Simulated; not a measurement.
# Calculated records

**Na3TeF (model cell, started as antiperovskite): from the cell to its phonons**

The structure is cubic, space group Pm-3m (No. 221). Conventional cell: a = 4.667 Å, b = 4.667 Å, c = 4.667 Å, α = 90.00°, β = 90.00°, γ = 90.00°. Te has 12 Na at 3.30 Å nearest. Nearest to F lie 6 Na at 2.33 Å. Na has 2 F at 2.33 Å and 4 Te at 3.30 Å and 8 Na at 3.30 Å nearest. Farther neighbours and most contacts between anions are not listed.

```yaml
method: DFT PBEsol, scalar-relativistic, plane waves, PAW; PAW set soft_1
program: unnamed code
settings_of_one_run: cutoff 420 eV, 8×8×8 k-mesh, 4×4×4 q-mesh, fixed occupations, PAW set soft 1
cost: 2 runs, 18 min in all on 4 threads of Arm Neoverse V1, shared host (the runs of this entry)
notes: The structure was built from a prototype and need not be the compound’s stable phase. Spin-orbit coupling is left out, which can matter for the heavy elements here. The PAW files were made for PBE and serve the other functionals too. The starting cell was built on a prototype and not taken from a measurement, so the phase need not exist. With the macroscopic field of the longitudinal modes the top of the zone-centre spectrum lies at 282 cm⁻¹, against 238 cm⁻¹ without it. These are harmonic frequencies at zero temperature: anharmonic shifts, linewidths and thermal expansion are left out.
space_group_within_0p01_a: Pm-3m
volume_per_atom: 20.3 Å³
gap_on_the_k_mesh: 2.19 eV
highest_optical_mode_at_the_zone_centre_no_lo_to_term: 238 cm⁻¹
top_of_the_zone_centre_spectrum_with_the_field: 282 cm⁻¹
lowest_optical_zone_centre_mode: 108 cm⁻¹
mean_high_frequency_dielectric_constant: 4.15
mean_static_dielectric_constant: 10.5
largest_born_charge_third_of_the_trace: -1.92 e
lowest_mode_on_the_q_mesh_acoustic_modes_at_gamma_apart: 41.0 cm⁻¹
highest_frequency_on_the_path_or_at_a_solved_wavevector: 282 cm⁻¹
zero_point_energy_per_atom: 28.1 meV
heat_capacity_at_300_k: 23.7 J/(mol atoms K)
vibrational_entropy_at_300_k: 36.1 J/(mol atoms K)
debye_temperature_second_moment: 304 K
imaginary_modes_on_the_4x4x4_q_mesh: none
```

The structure is a minimum as far as tested: no mode is imaginary at the 10 irreducible wavevectors of the 4×4×4 mesh, and the softest away from the acoustic zeros lies at 41 cm⁻¹. Without the field, the optical modes at Γ span 108 to 238 cm⁻¹.

[Logs are printed without paths, hosts, clocks, repeated set-up lines and the standing remarks that a program may print on its own settings, such as how far it seeks lower states.]

[Hosts, paths, dates, database ids (printed as entryN), source tags and the programs' standing remarks are cut or masked in the printed files.]
